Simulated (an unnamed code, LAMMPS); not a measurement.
# Glassy 75Sc2O3-25SiO2 (mol %) (72 atoms): from LDA to hybrid functionals, part 2 of 3

What does exact exchange change in glassy 75Sc2O3-25SiO2 (mol %) (72 atoms)?

unnamed code; Kohn-Sham DFT, PBE, PAW (set soft_2), plane waves.

The cell: 24 Sc, 4 Si and 44 O. The quench rate of 5 K/ps is many orders above laboratory rates. The starting topology of bonds comes from the classical model. Only the Γ point is sampled, in a cell whose shortest periodic width is 10 Å.

So far. Step 3 (Plane-wave single point): The r.m.s. force component of 1.0 eV/Å and the pressure of -0.87 GPa set the scale for the differences below.

### Step 4. Functional HSE06

HSE06 mixes in a quarter of exact exchange at short range, which counters self-interaction, at a higher cost.

This step: Kohn-Sham DFT, HSE06, PAW (set soft_2), plane waves (unnamed code).

File input.yaml:

```yaml
crystal:
  lattice:
    - [9.73579, 0.0, 0.0]
    - [0.0, 9.73579, 0.0]
    - [0.0, 0.0, 9.73579]
  atoms:
    [... the 72 atom lines of step 3 ...]
kpoints:
  mp_grid: { grid: [1, 1, 1] }
hamiltonian:
  xc: hse06
scf:
  occupations: { method: fixed }
output:
  forces: true
  stress: true
  populations: true
  dos:
    method: { smearing: { sigma: 0.08 } }
    de: 0.1
    projected: { site_lists: { O: [O], Sc: [Sc], Si: [Si] } }
  eigenvalues: true
```

Command:

```
$ dft run input.yaml --threads 4 --pin off --max-ram 8192MiB --backend cpu --events-out ev --progress --plain --runs-dir out
```

Log:

```text
Warning: output.stress: scf.convergence.dr2_threshold = 1e-7 eV (the SCF's general default) is looser than the 1.6e-9 eV advised for a printed stress (1e-10 eV for each atom of the cell: 72, of which 16 are counted). What an SCF threshold leaves in a stress goes as its square root, and in the free energy as the threshold itself, and one threshold admits the most on a small cell: [...]
Warning: output.stress: scf.exx.energy_threshold = 1e-6 eV is looser than the 1.6e-7 eV advised for a stress under a hybrid functional (1e-8 eV for each atom of the cell: 72, of which 16 are counted). Every SCF of the exchange loop can meet its threshold on dr2 while the loop round them stops early: [...]
exact exchange: scf.exx.singularity resolves to wigner_seitz, which cuts the screened interaction at the faces of the exchange supercell's Wigner-Seitz cell, so that each pair interacts once, at the shortest of its separations (the periodic images that this leaves out come, [...]
[...]
davidson cushion auto → on  (no smearing: the cushion is to keep the highest requested band from converging to the state above it; pin scf.eigensolver.cushion to override)
Crystal: 72 atoms, lattice volume = 922.813 Å³
Basis set: ecut = 420 eV, 17941 PW (Γ), exchange–correlation on 144×144×144 points (8 copies of the dense FFT grid, shifted against one another)
Bands: 344, of which v1, the nominal top of the filled ones, is band 272 counted from 1 (271 counted from 0)
Symmetry: 1 space group operations
[...]
k-points: 1
[...]
SCF iter   1: F=—  HF=-78892.985250 eV  |F-HF|=—  |Δ(HF+E_count)|=         —  Δρ=3.08e-3  dr2=1.13e-1  ethr=1.77e-3  ⟨swp⟩=6.0  Hψ=1495  notcnv=0
[...]
SCF iter   4: F=—  HF=-78893.010631 eV  |F-HF|=—  |Δ(HF+E_count)|=   3.38e-3  Δρ=6.01e-4  dr2=2.93e-3  ethr=9.44e-7  ⟨swp⟩=3.0  Hψ=963  notcnv=0
SCF iter   5: F=-78893.010806 eV  HF=-78893.010798 eV  |F-HF|=8.41e-6  |Δ(HF+E_count)|=   1.67e-4  Δρ=1.74e-4  dr2=1.92e-4  ethr=5.39e-7  ⟨swp⟩=4.0  Hψ=861  notcnv=0
SCF 1 stopped early in 5 iterations: F = -78893.010806 eV  dr2 = 1.92e-4
[...]
Exchange kernel: α = 0.2500, screened, ω = 0.2079 Å⁻¹, Wigner–Seitz truncation, v(0) = 892.4467 eV·Å³, q-mesh 1×1×1, nearest image of the exchange supercell L = 9.74 Å, pair-density grid 48×48×48, without the augmentation charges, whose exchange is taken in its separable form (sized by the pseudopotential files, [...]
Frozen-core exchange: fock
SCF iter   1: F=—  HF=-78898.223457 eV  |F-HF|=—  |Δ(HF+E_count)|=         —  Δρ=1.65e-2  dr2=4.03e0  ethr=3.53e-7  ⟨swp⟩=9.0  Hψ=2255  notcnv=0
[...]
SCF iter   6: F=—  HF=-78897.344432 eV  |F-HF|=—  |Δ(HF+E_count)|=   8.19e-3  Δρ=4.48e-4  dr2=1.79e-3  ethr=3.53e-7  ⟨swp⟩=5.0  Hψ=1147  notcnv=0
SCF iter   7: F=-78897.343852 eV  HF=-78897.343875 eV  |F-HF|=2.26e-5  |Δ(HF+E_count)|=   5.57e-4  Δρ=7.55e-5  dr2=5.34e-5  ethr=3.26e-7  ⟨swp⟩=3.0  Hψ=852  notcnv=0
SCF 2 stopped early in 7 iterations: F = -78897.343852 eV  dr2 = 5.34e-5
  Residual-converged pass: ⟨swp⟩=4.0  Hψ=1128  notcnv=0  max |occ|·‖R‖ = 4.7e-6 eV (tolerance 6.7e-6 eV)  dr2=5.10e-5  dr2_onsite=7.64e-6  max |Δocc| = 0.0e0
hybrid outer 1: dexx = +5.170e-1 eV, tail = 5.80e-4 eV
[...]
Frozen-core exchange: fock
SCF iter   1: F=—  HF=-78897.342044 eV  |F-HF|=—  |Δ(HF+E_count)|=         —  Δρ=1.41e-4  dr2=1.71e-4  ethr=5.33e-7  ⟨swp⟩=5.0  Hψ=936  notcnv=0
[...]
SCF iter   8: F=—  HF=-78897.342028 eV  |F-HF|=—  |Δ(HF+E_count)|=   3.45e-8  Δρ=8.14e-7  dr2=1.52e-8  ethr=4.86e-12 (applied; sched 1.50e-12)  ⟨swp⟩=4.0  Hψ=1066  notcnv=0
SCF iter   9: F=-78897.342029 eV  HF=-78897.342029 eV  |F-HF|=4.87e-9  |Δ(HF+E_count)|=   7.22e-8  Δρ=1.04e-6  dr2=7.59e-9  ethr=7.63e-12 (applied; sched 1.00e-12)  ⟨swp⟩=11.0  Hψ=1230  notcnv=0
SCF 3 converged in 9 iterations: F = -78897.342029 eV  dr2 = 7.59e-9
[...]
hybrid outer 2: dexx = +3.679e-5 eV, tail = 9.76e-8 eV, Δε = 8.25e-3 eV (about 1.11e-4 eV left of the loop's levels), ΔF = 1.86e-2 eV/Å (tail 1.05e-3)
[...]
Frozen-core exchange: fock
SCF iter   1: F=—  HF=-78897.342030 eV  |F-HF|=—  |Δ(HF+E_count)|=         —  Δρ=1.95e-6  dr2=3.55e-8  ethr=8.97e-11  ⟨swp⟩=9.0  Hψ=1054  notcnv=0
[...]
SCF iter   2: F=-78897.342030 eV  HF=-78897.342030 eV  |F-HF|=4.07e-10  |Δ(HF+E_count)|=   1.14e-8  Δρ=3.60e-7  dr2=1.64e-9  ethr=9.55e-12 (applied; sched 5.89e-12)  ⟨swp⟩=3.0  Hψ=924  notcnv=0
SCF 4 converged in 2 iterations: F = -78897.342030 eV  dr2 = 1.64e-9
[...]
hybrid SCF converged: 3 outer / 18 inner (+5 warm-up), last move |dexx| = 4.14e-9 eV, tail = 3.38e-9 eV
Stability not checked: this state was not tested for a lower state beside it, because the functional holds exact exchange (a hybrid, or Hartree-Fock), whose exchange loop this test does not read (fock_operator; see scf.lower_state_search)
Free energy (F): -78897.342030 eV
Frozen-core exchange: fock
[...]
Internal energy: -78897.342030 eV  (E = F + TS)
E sigma→0 (E₀):  -78897.342030 eV
Fermi energy:    6.084704 eV
[...]
Σ components = -78897.342030   (vs F -78897.342030, Δ=0.00e0)
--- Forces (eV/Å), atoms counted from 1 ---
  atom   1  Sc     0.22331326    -0.07306946     0.06666264
  atom   2  Sc     0.38983812    -1.27327265    -0.30459392
  atom   3  Sc     0.80463611     1.40086989     0.05244483
  atom   4  Sc     1.57495158    -0.55562176    -0.01653223
[...]
atom  72  O     -0.61500315     0.15203324    -0.13191021
  max |Σ_I F_I| component: 3.65e-5 eV/Å
--- Stress (GPa, compression-positive) ---
       -6.017659       2.058859       3.305652
        2.058859      -5.882144      -2.087030
        3.305653      -2.087030      -2.912963
  P = ⅓ Tr σ = -4.9376 GPa (-49.376 kbar)
--- Band table (eV) ---
[...]
--- Löwdin populations: 72 sites ---
  site symbol       q [e]
     0     Sc      9.5697
     1     Sc      9.7071
     2     Sc      9.5193
[...]
71      O      6.8072
  spilling = 0.005294 (of n_electrons = 544.000000)
```

Run time: 4.5 min. Hardware: 4 threads of Arm Neoverse V1, shared host; peak memory 2.9 GiB; 17 min of CPU time.

The program notes that the exchange threshold is loose for the stress and the SCF threshold is loose for the stress.

Forces differ from the reference by 122 meV/Å r.m.s., 12 % of their size; the pressure by -4.1 GPa and the gap by +1.6 eV. It took 4.5 min and 23 cycles; the reference's time can't be set against it, since the two runs asked for unlike analyses.

Read from the output:

```
free energy                                      : -78897.3420 eV
free energy per atom                             : -1095.7964 eV/atom
SCF cycles                                       : 23
pressure                                         : -4.938 GPa
r.m.s. force component                           : 0.9857 eV/Å
longest force                                    : 5.308 eV/Å
Fermi energy                                     : 6.085 eV
gap (highest filled to lowest empty level) : 4.885 eV
spilling of the projection                       : 0.005294
```

Length of the force by element and coordination:

| element | coordination | atoms | mean length of the force (eV/Å) | spread | least | most |
| --- | --- | --- | --- | --- | --- | --- |
| O | all | 44 | 1.35 | 0.974 | 0.322 | 5.31 |
| O | 2 | 1 | 3.07 | 0 | 3.07 | 3.07 |
| O | 3 | 27 | 1.50 | 1.13 | 0.322 | 5.31 |
| O | 4 | 15 | 0.983 | 0.353 | 0.392 | 1.71 |
| O | 5 | 1 | 1.16 | 0 | 1.16 | 1.16 |
| Sc | all | 24 | 1.26 | 0.565 | 0.244 | 3.03 |
| Sc | 4 | 1 | 1.19 | 0 | 1.19 | 1.19 |
| Sc | 5 | 11 | 1.05 | 0.392 | 0.244 | 1.62 |
| Sc | 6 | 11 | 1.50 | 0.662 | 0.296 | 3.03 |
| Sc | 7 | 1 | 1.02 | 0 | 1.02 | 1.02 |
| Si | all | 4 | 3.04 | 1.11 | 1.80 | 4.49 |

Löwdin charges by element and coordination (they lack the spilled electrons, 0.040 e an atom on average):

| element | coordination | atoms | mean charge (e) | spread | least | most |
| --- | --- | --- | --- | --- | --- | --- |
| O | all | 44 | -0.834 | 0.0244 | -0.893 | -0.778 |
| O | 2 | 1 | -0.868 | 0 | -0.868 | -0.868 |
| O | 3 | 27 | -0.839 | 0.027 | -0.893 | -0.778 |
| O | 4 | 15 | -0.823 | 0.0139 | -0.841 | -0.797 |
| O | 5 | 1 | -0.829 | 0 | -0.829 | -0.829 |
| Sc | all | 24 | 1.36 | 0.0638 | 1.23 | 1.48 |
| Sc | 4 | 1 | 1.37 | 0 | 1.37 | 1.37 |
| Sc | 5 | 11 | 1.40 | 0.0491 | 1.29 | 1.48 |
| Sc | 6 | 11 | 1.32 | 0.0571 | 1.23 | 1.43 |
| Sc | 7 | 1 | 1.43 | 0 | 1.43 | 1.43 |
| Si | all | 4 | 1.70 | 0.0059 | 1.70 | 1.71 |

Density of states as counts of states in windows of 1 eV (from the Fermi level), total and the larger projections:

| from (eV) | to (eV) | total | O p | Sc d |
| --- | --- | --- | --- | --- |
| -14 | -8 | 0.0 | 0.0 | 0.0 |
| -8 | -7 | 2.3 | 1.6 | 0.1 |
| -7 | -6 | 5.7 | 3.9 | 0.3 |
| -6 | -5 | 14.3 | 10.9 | 1.1 |
| -5 | -4 | 21.7 | 16.8 | 2.4 |
| -4 | -3 | 59.1 | 48.0 | 7.7 |
| -3 | -2 | 59.8 | 49.9 | 7.6 |
| -2 | -1 | 63.6 | 56.4 | 5.3 |
| -1 | 0 | 36.5 | 33.7 | 2.0 |
| 0 | 1 | 1.1 | 1.0 | 0.1 |
| 1 | 4 | 0.0 | 0.0 | 0.0 |
| 4 | 5 | 4.5 | 0.3 | 3.8 |

The curve was stored every 0.100 eV, coarse against its broadening of 0.08 eV, so these counts are rough.

With fixed occupations the program's Fermi level is the highest filled level; weight inside the gap is the broadening of levels at its edges.

Between -26 and -14 eV lie 88 more states.

The stored curve holds about 352 of the 544 electrons; the rest, give or take the few that broadening carries across the Fermi level, lie in deeper levels below its range.

The levels nearest the highest filled one (over half full), pooled over k-points and spins:

| level less the highest filled one (eV) | occupation |
| --- | --- |
| -0.436 | 2 |
| -0.397 | 2 |
| -0.325 | 2 |
| -0.270 | 2 |
| -0.108 | 2 |
| 0 | 2 |
| 4.89 | 0 |
| 4.94 | 0 |
| 5.01 | 0 |
| 5.20 | 0 |
| 5.25 | 0 |
| 5.27 | 0 |

### Step 5. Functional r2SCAN (500 eV)

The meta-GGA r2SCAN uses the kinetic energy density as well as the density and its gradient. Besides, the cutoff goes from 420 to 500 eV.

This step: Kohn-Sham DFT, r2SCAN, PAW (set soft_2), plane waves (unnamed code).

Changes to input.yaml since step 4:

```diff
@@ -10,3 +10,3 @@
 hamiltonian:
-  xc: hse06
+  xc: r2scan
 scf:
```

Log:

```text
[...]
Crystal: 72 atoms, lattice volume = 922.813 Å³
Basis set: ecut = 500 eV, 23583 PW (Γ), exchange–correlation on 288×288×288 points (64 copies of the dense FFT grid, shifted against one another)
Bands: 344, of which v1, the nominal top of the filled ones, is band 272 counted from 1 (271 counted from 0)
Symmetry: 1 space group operations
[...]
k-points: 1
[...]
SCF iter   1: F=—  HF=-79084.779546 eV  |F-HF|=—  |Δ(HF+E_count)|=         —  Δρ=1.61e-2  dr2=2.85e0  dr2_τ=4.00e0  ethr=1.77e-3  ⟨swp⟩=4.0  Hψ=1135  notcnv=0  defer=69
[...]
SCF iter   9: F=—  HF=-79086.030310 eV  |F-HF|=—  |Δ(HF+E_count)|=   1.29e-7  Δρ=6.25e-6  dr2=3.45e-7  dr2_τ=3.72e-8  ethr=5.86e-10  ⟨swp⟩=2.0  Hψ=439  notcnv=0  defer=64
SCF iter  10: F=-79086.030310 eV  HF=-79086.030310 eV  |F-HF|=2.78e-9  |Δ(HF+E_count)|=   1.37e-7  Δρ=2.32e-6  dr2=4.77e-8  dr2_τ=5.51e-9  ethr=1.84e-11  ⟨swp⟩=13.0  Hψ=1726  notcnv=0
SCF 1 converged in 10 iterations: F = -79086.030310 eV  dr2 = 4.77e-8
[...]
SCF converged after 10 iterations
Free energy (F): -79086.030310 eV
[...]
Internal energy: -79086.030310 eV  (E = F + TS)
E sigma→0 (E₀):  -79086.030310 eV
Fermi energy:    6.721344 eV
[...]
Σ components = -79086.030310   (vs F -79086.030310, Δ=0.00e0)
--- Forces (eV/Å), atoms counted from 1 ---
  atom   1  Sc     0.17298509     0.02422477     0.11486011
  atom   2  Sc     0.36125606    -1.18045506    -0.28502061
  atom   3  Sc     0.68976728     1.35359037     0.03505290
  atom   4  Sc     1.49233023    -0.56051018    -0.04496945
[...]
atom  72  O     -0.61911385     0.14478537    -0.14215864
  max |Σ_I F_I| component: 2.27e-4 eV/Å
--- Stress (GPa, compression-positive) ---
       -5.404481       1.996234       3.325372
        1.996233      -5.339226      -2.055095
        3.325372      -2.055097      -2.420904
  P = ⅓ Tr σ = -4.3882 GPa (-43.882 kbar)
--- Band table (eV) ---
[...]
--- Löwdin populations: 72 sites ---
  site symbol       q [e]
     0     Sc      9.6446
     1     Sc      9.7754
     2     Sc      9.5965
[...]
71      O      6.7668
  spilling = 0.004838 (of n_electrons = 544.000000)
```

It took 35 s on 4 threads; peak memory 2.4 GiB.

Forces differ from the reference by 99 meV/Å r.m.s., 9.8 % of their size; the pressure by -3.5 GPa and the gap by +0.43 eV. It took 35 s and 10 cycles; the reference's time can't be set against it, since the two runs asked for unlike analyses.

### Step 6. Functional LDA

LDA has no gradient correction and tends to overbind.

This step: Kohn-Sham DFT, LDA, PAW (set soft_2), plane waves (unnamed code).

Changes to input.yaml since step 5:

```diff
@@ -10,3 +10,3 @@
 hamiltonian:
-  xc: r2scan
+  xc: lda
 scf:
```

Log:

```text
[...]
Crystal: 72 atoms, lattice volume = 922.813 Å³
Basis set: ecut = 420 eV, 17941 PW (Γ)
Bands: 344, of which v1, the nominal top of the filled ones, is band 272 counted from 1 (271 counted from 0)
Symmetry: 1 space group operations
[...]
k-points: 1
[...]
SCF iter   1: F=—  HF=-77130.215959 eV  |F-HF|=—  |Δ(HF+E_count)|=         —  Δρ=1.68e-2  dr2=2.60e0  ethr=1.77e-3  ⟨swp⟩=4.0  Hψ=1111  notcnv=0  defer=69
[...]
SCF iter  10: F=—  HF=-77129.601873 eV  |F-HF|=—  |Δ(HF+E_count)|=   3.24e-8  Δρ=3.61e-6  dr2=1.18e-7  ethr=1.84e-11  ⟨swp⟩=14.0  Hψ=1779  notcnv=0
SCF iter  11: F=-77129.601873 eV  HF=-77129.601873 eV  |F-HF|=4.18e-8  |Δ(HF+E_count)|=   3.41e-8  Δρ=2.76e-6  dr2=6.60e-8  ethr=1.84e-11  ⟨swp⟩=4.0  Hψ=809  notcnv=0
SCF 1 converged in 11 iterations: F = -77129.601873 eV  dr2 = 6.60e-8
[...]
SCF converged after 11 iterations
Free energy (F): -77129.601873 eV
[...]
Internal energy: -77129.601873 eV  (E = F + TS)
E sigma→0 (E₀):  -77129.601873 eV
Fermi energy:    6.623966 eV
[...]
Σ components = -77129.601873   (vs F -77129.601873, Δ=0.00e0)
--- Forces (eV/Å), atoms counted from 1 ---
  atom   1  Sc     0.26825131    -0.00461875    -0.01602008
  atom   2  Sc     0.26494280    -1.00349753    -0.21710256
  atom   3  Sc     0.77171171     1.27536318     0.16742520
  atom   4  Sc     1.35329952    -0.48749799    -0.01906632
[...]
atom  72  O     -0.53650338     0.16414354    -0.16077820
  max |Σ_I F_I| component: 4.87e-5 eV/Å
--- Stress (GPa, compression-positive) ---
      -11.234129       1.915204       3.066334
        1.915204     -11.079996      -2.000148
        3.066334      -2.000148      -8.191300
  P = ⅓ Tr σ = -10.1685 GPa (-101.685 kbar)
--- Band table (eV) ---
[...]
--- Löwdin populations: 72 sites ---
  site symbol       q [e]
     0     Sc      9.7607
     1     Sc      9.8898
     2     Sc      9.7185
[...]
71      O      6.6907
  spilling = 0.004889 (of n_electrons = 544.000000)
```

Run time: 14 s. Hardware: 4 threads; peak memory 1.2 GiB.

Forces differ from the reference by 109 meV/Å r.m.s., 11 % of their size; the pressure by -9.3 GPa and the gap by -0.10 eV.

### Step 7. Functional PBE0

PBE0 mixes in a quarter of exact exchange at all ranges.

This step: Kohn-Sham DFT, PBE0, PAW (set soft_2), plane waves (unnamed code).

Changes to input.yaml since step 6:

```diff
@@ -10,3 +10,3 @@
 hamiltonian:
-  xc: lda
+  xc: pbe0
 scf:
```

Log:

```text
[...]
Crystal: 72 atoms, lattice volume = 922.813 Å³
Basis set: ecut = 420 eV, 17941 PW (Γ), exchange–correlation on 144×144×144 points (8 copies of the dense FFT grid, shifted against one another)
Bands: 344, of which v1, the nominal top of the filled ones, is band 272 counted from 1 (271 counted from 0)
Symmetry: 1 space group operations
[...]
k-points: 1
[...]
SCF iter   1: F=—  HF=-78892.982296 eV  |F-HF|=—  |Δ(HF+E_count)|=         —  Δρ=3.08e-3  dr2=1.13e-1  ethr=1.77e-3  ⟨swp⟩=6.0  Hψ=1495  notcnv=0
[...]
SCF iter   4: F=—  HF=-78893.007688 eV  |F-HF|=—  |Δ(HF+E_count)|=   3.38e-3  Δρ=6.01e-4  dr2=2.93e-3  ethr=9.44e-7  ⟨swp⟩=3.0  Hψ=963  notcnv=0
SCF iter   5: F=-78893.007865 eV  HF=-78893.007855 eV  |F-HF|=9.77e-6  |Δ(HF+E_count)|=   1.67e-4  Δρ=1.74e-4  dr2=1.91e-4  ethr=5.38e-7  ⟨swp⟩=4.0  Hψ=861  notcnv=0
SCF 1 stopped early in 5 iterations: F = -78893.007865 eV  dr2 = 1.91e-4
[...]
Frozen-core exchange: fock
SCF iter   1: F=—  HF=-78908.557742 eV  |F-HF|=—  |Δ(HF+E_count)|=         —  Δρ=1.59e-2  dr2=3.71e0  ethr=3.52e-7  ⟨swp⟩=9.0  Hψ=2252  notcnv=0
[...]
SCF iter   6: F=—  HF=-78907.868996 eV  |F-HF|=—  |Δ(HF+E_count)|=   1.50e-2  Δρ=5.20e-4  dr2=2.93e-3  ethr=3.52e-7  ⟨swp⟩=5.0  Hψ=1206  notcnv=0
SCF iter   7: F=-78907.868023 eV  HF=-78907.868040 eV  |F-HF|=1.75e-5  |Δ(HF+E_count)|=   9.56e-4  Δρ=6.31e-5  dr2=7.47e-5  ethr=3.52e-7  ⟨swp⟩=3.0  Hψ=963  notcnv=0
SCF 2 stopped early in 7 iterations: F = -78907.868023 eV  dr2 = 7.47e-5
[...]
hybrid outer 1: dexx = +6.784e-1 eV, tail = 6.72e-4 eV
Frozen-core exchange: fock
SCF iter   1: F=—  HF=-78907.867375 eV  |F-HF|=—  |Δ(HF+E_count)|=         —  Δρ=1.34e-4  dr2=1.61e-4  ethr=6.17e-7  ⟨swp⟩=5.0  Hψ=940  notcnv=0
[...]
SCF iter   7: F=—  HF=-78907.867391 eV  |F-HF|=—  |Δ(HF+E_count)|=   2.71e-7  Δρ=1.90e-6  dr2=2.85e-8  ethr=7.63e-12 (applied; sched 1.63e-12)  ⟨swp⟩=11.0  Hψ=1283  notcnv=0
SCF iter   8: F=-78907.867391 eV  HF=-78907.867391 eV  |F-HF|=7.57e-10  |Δ(HF+E_count)|=   7.77e-9  Δρ=4.88e-7  dr2=5.95e-9  ethr=8.76e-12 (applied; sched 1.63e-12)  ⟨swp⟩=3.0  Hψ=839  notcnv=0
SCF 3 converged in 8 iterations: F = -78907.867391 eV  dr2 = 5.95e-9
[...]
Frozen-core exchange: fock
SCF iter   1: F=—  HF=-78907.867394 eV  |F-HF|=—  |Δ(HF+E_count)|=         —  Δρ=1.75e-6  dr2=2.62e-8  ethr=1.17e-10  ⟨swp⟩=10.0  Hψ=1076  notcnv=0
[...]
SCF iter   2: F=-78907.867394 eV  HF=-78907.867394 eV  |F-HF|=5.53e-10  |Δ(HF+E_count)|=   7.32e-9  Δρ=3.96e-7  dr2=3.13e-9  ethr=9.84e-12 (applied; sched 3.97e-12)  ⟨swp⟩=3.0  Hψ=943  notcnv=0
SCF 4 converged in 2 iterations: F = -78907.867394 eV  dr2 = 3.13e-9
[...]
Free energy (F): -78907.867394 eV
Frozen-core exchange: fock
[...]
Internal energy: -78907.867394 eV  (E = F + TS)
E sigma→0 (E₀):  -78907.867394 eV
Fermi energy:    5.682985 eV
[...]
Σ components = -78907.867394   (vs F -78907.867394, Δ=0.00e0)
--- Forces (eV/Å), atoms counted from 1 ---
  atom   1  Sc     0.21990178    -0.07375179     0.06926414
  atom   2  Sc     0.39382599    -1.27736275    -0.30777315
  atom   3  Sc     0.80043354     1.40172763     0.04686555
  atom   4  Sc     1.57965650    -0.56036350    -0.01661975
[...]
atom  72  O     -0.61705000     0.15289750    -0.13005842
  max |Σ_I F_I| component: 7.27e-5 eV/Å
--- Stress (GPa, compression-positive) ---
       -6.089949       2.060545       3.308150
        2.060545      -5.952211      -2.086608
        3.308152      -2.086607      -2.985981
  P = ⅓ Tr σ = -5.0094 GPa (-50.094 kbar)
--- Band table (eV) ---
[...]
--- Löwdin populations: 72 sites ---
  site symbol       q [e]
     0     Sc      9.5676
     1     Sc      9.7053
     2     Sc      9.5170
[...]
71      O      6.8083
  spilling = 0.005309 (of n_electrons = 544.000000)
```

Elapsed: 4.5 min, on 4 threads; peak memory 2.9 GiB; 17 min of CPU time.

Forces differ from the reference by 123 meV/Å r.m.s., 12 % of their size; the pressure by -4.1 GPa and the gap by +2.4 eV. It took 4.5 min and 22 cycles; the reference's time can't be set against it, since the two runs asked for unlike analyses.

(Continued in part 3 of 3.)

[Logs are printed without paths, hosts, clocks, repeated set-up lines and the standing remarks that a program may print on its own settings, such as how far it seeks lower states.]

[Hosts, paths, dates, database ids (printed as entryN), source tags and the programs' standing remarks are cut or masked in the printed files.]
